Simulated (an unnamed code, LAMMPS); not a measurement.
**A faulty run on aqueous NH4+ and Cl-, 0.9 mol of salt per kg of water at 330 K (186 atoms)**

Program: the unnamed code. The cell: 1 N, 124 H, 60 O and 1 Cl.

Contents of input.yaml:

```yaml
crystal:
  lattice:
    - [12.29704, 0.0, 0.0]
    - [0.0, 12.29704, 0.0]
    - [0.0, 0.0, 12.29704]
  atoms:
    - { symbol: "N", position: [0.83045, 0.7652, 0.99048] }
    - { symbol: H, position: [0.8869, 0.83054, 0.98901] }
    - { symbol: H, position: [0.75832, 0.79076, 0.02137] }
    - { symbol: H, position: [0.81561, 0.74913, 0.91248] }
    - { symbol: H, position: [0.85673, 0.69816, 0.03383] }
    - { symbol: O, position: [0.16069, 0.49057, 0.38233] }
    - { symbol: H, position: [0.20201, 0.51876, 0.44644] }
    - { symbol: H, position: [0.09162, 0.53266, 0.37395] }
    - { symbol: O, position: [0.15277, 0.91072, 0.37556] }
    - { symbol: H, position: [0.07746, 0.93066, 0.39888] }
    - { symbol: H, position: [0.15895, 0.91792, 0.2948] }
    - { symbol: O, position: [0.54587, 0.16459, 0.98531] }
    - { symbol: H, position: [0.54602, 0.08445, 0.97147] }
    - { symbol: H, position: [0.48453, 0.18334, 0.0353] }
    - { symbol: O, position: [0.83042, 0.35603, 0.30709] }
    - { symbol: H, position: [0.76953, 0.40832, 0.29402] }
    - { symbol: H, position: [0.80501, 0.29661, 0.35645] }
    - { symbol: O, position: [0.99942, 0.39883, 0.54469] }
    [... 162 atom lines left out ...]
    - { symbol: H, position: [0.27723, 0.44561, 0.31114] }
    - { symbol: H, position: [0.40058, 0.39772, 0.32237] }
    - { symbol: O, position: [0.2694, 0.58002, 0.53936] }
    - { symbol: H, position: [0.28814, 0.65395, 0.56757] }
    - { symbol: H, position: [0.23924, 0.53478, 0.59983] }
    - { symbol: Cl, position: [0.69815, 0.83117, 0.76468] }
kpoints:
  mp_grid: { grid: [1, 1, 1] }
hamiltonian:
  xc: pbe
  dispersion: d3bj
scf:
  occupations: { method: fixed }
  max_iter: 75
output:
  forces: true
basis:
  ecutwfc: "50 eV"
```

Started as:

```sh
$ dft run input.yaml --threads 4 --pin off --max-ram 8192MiB --backend cpu --events-out ev --progress --plain --runs-dir out
```

Numbers of over 12 decimals in the logs are rounded to 6 here.

Log:

```text
Warning: basis.ecutwfc = 50 eV is below the records' recommended 420 eV, and the density's cutoff is lower with it unless basis.ecutrho_ratio is high enough to keep the records' density cutoff: compare with a run at a higher cutoff
Engine: dft, aarch64-unknown-linux-gnu
Pseudopotentials: kind: paw
Pseudopotential: N, paw, valence charge 5, recommended cutoff 420 eV (normal), N.paw
Pseudopotential: H, paw, valence charge 1, recommended cutoff 420 eV (normal), H.paw
Pseudopotential: O, paw, valence charge 6, recommended cutoff 420 eV (normal), O.paw
Pseudopotential: Cl, paw, valence charge 7, recommended cutoff 420 eV (normal), Cl.paw
[... 5 lines on functional and potentials left out ...]
Crystal: 186 atoms, lattice volume = 1859.524 Å³
Basis set: ecut = 50 eV, 1503 PW (Γ), exchange–correlation on 60×60×60 points (8 copies of the dense FFT grid, shifted against one another)
Bands: 434, of which v1, the nominal top of the filled ones, is band 248 counted from 1 (247 counted from 0)
Symmetry: 1 space group operations
Space group: P1 (ITA 1), of the structure as read, at distance tolerance 1.2e-4 Å
k-points: 1
[... 9 lines on functional and potentials left out ...]
Initial density: superposition of atomic densities (neutral atoms: chi_scale 0, normalization atom), corrected by the library's trained network
Initial wavefunctions: pseudopotential atomic-orbital guess
Functional: x = pbe(κ = 0.804, μ = 0.219515), c = pbe(β = 0.066725)
SCF iter   1: F=—  HF=-33783.791275 eV  |F-HF|=—  |Δ(HF+E_count)|=         —  Δρ=5.78e-1  dr2=5.80e3  ethr=1.77e-3  ⟨swp⟩=1.0  Hψ=1503  notcnv=0
preconditioner: auto → Resta (q_TF=auto, 2.189 Å⁻¹)  ε∞=3.9  [insulator: Δε(μ)=0.038 eV  Ē_g=9.712 eV  n_scr=340 (ndim 8)  ℏωp=16.6 eV  f_vac=0.284  ε∞_Penn≈3.9  vacuum switching on, ρ_ref=6.8e-3 e/Å³]
SCF iter   2: F=—  HF=-31230.139513 eV  |F-HF|=—  |Δ(HF+E_count)|=    2.55e3  Δρ=3.26e-1  dr2=1.66e3  ethr=1.77e-3  ⟨swp⟩=5.0  Hψ=1126  notcnv=0  defer=184
SCF iter   3: F=—  HF=-30124.915466 eV  |F-HF|=—  |Δ(HF+E_count)|=    1.11e3  Δρ=3.64e-2  dr2=8.72e1  ethr=1.77e-3  ⟨swp⟩=5.0  Hψ=1325  notcnv=0  defer=184
SCF iter   4: F=—  HF=-30104.503397 eV  |F-HF|=—  |Δ(HF+E_count)|=    2.04e1  Δρ=1.12e-2  dr2=7.14e0  ethr=1.77e-3  ⟨swp⟩=5.0  Hψ=775  notcnv=0  defer=73
automatic band count: iteration 4 solves 323 bands in place of 434: the levels show a gap, and the empty bands left out lie too high to hold charge; the band table lists the bands solved (type scf.n_extra_bands for more)
SCF iter   5: F=—  HF=-30103.505550 eV  |F-HF|=—  |Δ(HF+E_count)|=   9.98e-1  Δρ=4.84e-3  dr2=1.73e0  ethr=1.44e-3  ⟨swp⟩=3.0  Hψ=520  notcnv=0  defer=72
SCF iter   6: F=—  HF=-30103.047576 eV  |F-HF|=—  |Δ(HF+E_count)|=   4.58e-1  Δρ=1.30e-3  dr2=1.92e-1  ethr=3.49e-4  ⟨swp⟩=4.0  Hψ=360  notcnv=0  defer=73
SCF iter   7: F=—  HF=-30102.989861 eV  |F-HF|=—  |Δ(HF+E_count)|=   5.77e-2  Δρ=4.27e-4  dr2=2.28e-2  ethr=3.87e-5  ⟨swp⟩=3.0  Hψ=474  notcnv=0  defer=73
SCF iter   8: F=—  HF=-30102.983466 eV  |F-HF|=—  |Δ(HF+E_count)|=   6.39e-3  Δρ=1.60e-4  dr2=3.25e-3  ethr=4.61e-6  ⟨swp⟩=3.0  Hψ=443  notcnv=0  defer=73
SCF iter   9: F=—  HF=-30102.982322 eV  |F-HF|=—  |Δ(HF+E_count)|=   1.14e-3  Δρ=4.55e-5  dr2=2.97e-4  ethr=6.55e-7  ⟨swp⟩=2.0  Hψ=380  notcnv=0  defer=73
SCF iter  10: F=—  HF=-30102.980576 eV  |F-HF|=—  |Δ(HF+E_count)|=   1.75e-3  Δρ=1.46e-4  dr2=6.05e-4  ethr=5.98e-8  ⟨swp⟩=4.0  Hψ=947  notcnv=0  defer=73
SCF iter  11: F=—  HF=-30102.980537 eV  |F-HF|=—  |Δ(HF+E_count)|=   3.92e-5  Δρ=1.30e-4  dr2=4.76e-4  ethr=5.98e-8  ⟨swp⟩=1.0  Hψ=254  notcnv=0  defer=73
SCF iter  12: F=—  HF=-30102.980412 eV  |F-HF|=—  |Δ(HF+E_count)|=   1.24e-4  Δρ=2.22e-5  dr2=1.19e-5  ethr=5.98e-8  ⟨swp⟩=2.0  Hψ=440  notcnv=0  defer=73
SCF iter  13: F=—  HF=-30102.980410 eV  |F-HF|=—  |Δ(HF+E_count)|=   2.08e-6  Δρ=1.00e-5  dr2=3.02e-6  ethr=2.41e-9  ⟨swp⟩=2.0  Hψ=440  notcnv=0  defer=73
SCF iter  14: F=-30102.980409 eV  HF=-30102.980410 eV  |F-HF|=8.66e-8  |Δ(HF+E_count)|=   7.00e-7  Δρ=2.35e-6  dr2=1.62e-7  ethr=2.02e-10  ⟨swp⟩=4.0  Hψ=874  notcnv=0
SCF 1 converged in 14 iterations: F = -30102.980409 eV  dr2 = 1.62e-7
[...]
SCF converged after 14 iterations
Free energy (F): -30102.980409 eV
Harris-Foulkes:  -30102.980410 eV  (|F-HF|=8.66e-8)
Internal energy: -30102.980409 eV  (E = F + TS)
E sigma→0 (E₀):  -30102.980409 eV
Fermi energy:    1.799455 eV
--- Per-component energies (eV) ---
  E_band       = -5771.264763
  E_kinetic    = 9286.111266
  E_local      = -19207.290986  (includes V_loc(G=0)·N_el)
  E_nonlocal   = 649.381754
  E_hartree    = 5204.688469
  E_xc         = -5237.625269
  E_vxc        = -6712.276306  (∫ρ·V_xc dr)
  E_paw        = -8557.729714  (= ΣΔE_a)
  E_vpaw       = -167.710772  (= ΣTr[D̂ρ^β])
  E_aug_tail   = -28.861999  (compensation charges beyond the density's cutoff)
  E_ewald      = -12205.206471
  E_disp       = -6.447459  (pairwise vdW)
  E_smearing   = -0.000000  (= −TS)
  E_closure    = 0.000000  (closes the sum)
  Σ components = -30102.980409   (vs F -30102.980409, Δ=0.00e0)
--- Forces (eV/Å), atoms counted from 1 ---
  atom   1  N      7.87147625     1.38471383     7.35595632
  atom   2  H     15.39255292    17.75765921    -0.08123867
  atom   3  H    -25.16038386     9.06300330    10.99868124
  atom   4  H     -5.60685559    -6.80420028   -31.01246605
  atom   5  H      8.48639780   -20.84149504    13.20240894
  atom   6  O     12.32321451   -32.55472930   -26.74350044
  atom   7  H     17.85730687    13.23795911    29.13353542
  atom   8  H    -31.44421370    19.89601390    -3.63883753
  atom   9  O     33.11083028   -12.75603486    26.22977438
  atom  10  H    -33.58258328     9.16617325     9.62540012
  atom  11  H      1.95691423     3.07514693   -35.95908841
  atom  12  O     29.35269202    29.29609451   -19.54854329
  atom  13  H      0.08256129   -37.03493611    -5.65487514
  atom  14  H    -28.53453190     8.56593765    22.83312401
[...]
atom 185  H    -13.85263843   -20.77214797    28.86677934
  atom 186  Cl    -0.69048763    -0.44218665     0.32844630
  max |Σ_I F_I| component: 1.73e-2 eV/Å
```

Elapsed: 7.5 s, on 4 threads of Arm Neoverse N1, shared host; peak memory 0.53 GiB; 26 s of CPU time.

Against a sound run (Kohn-Sham DFT, PBE+D3(BJ), PAW (set soft_2), plane waves):

- r.m.s. difference of force components: 23240 meV/Å
- longest difference of force vectors: 48610 meV/Å
- force difference over r.m.s. force: 4406 %

Q: Name the fault and the fix.

A cutoff far too low: basis.ecutwfc = "50 eV".

The fix is to take out basis.ecutwfc.

The run converged all the same, so the exit status doesn't show the fault.

[Logs are printed without paths, hosts, clocks, repeated set-up lines and the standing remarks that a program may print on its own settings, such as how far it seeks lower states.]

[Hosts, paths, dates, database ids (printed as entryN), source tags and the programs' standing remarks are cut or masked in the printed files.]
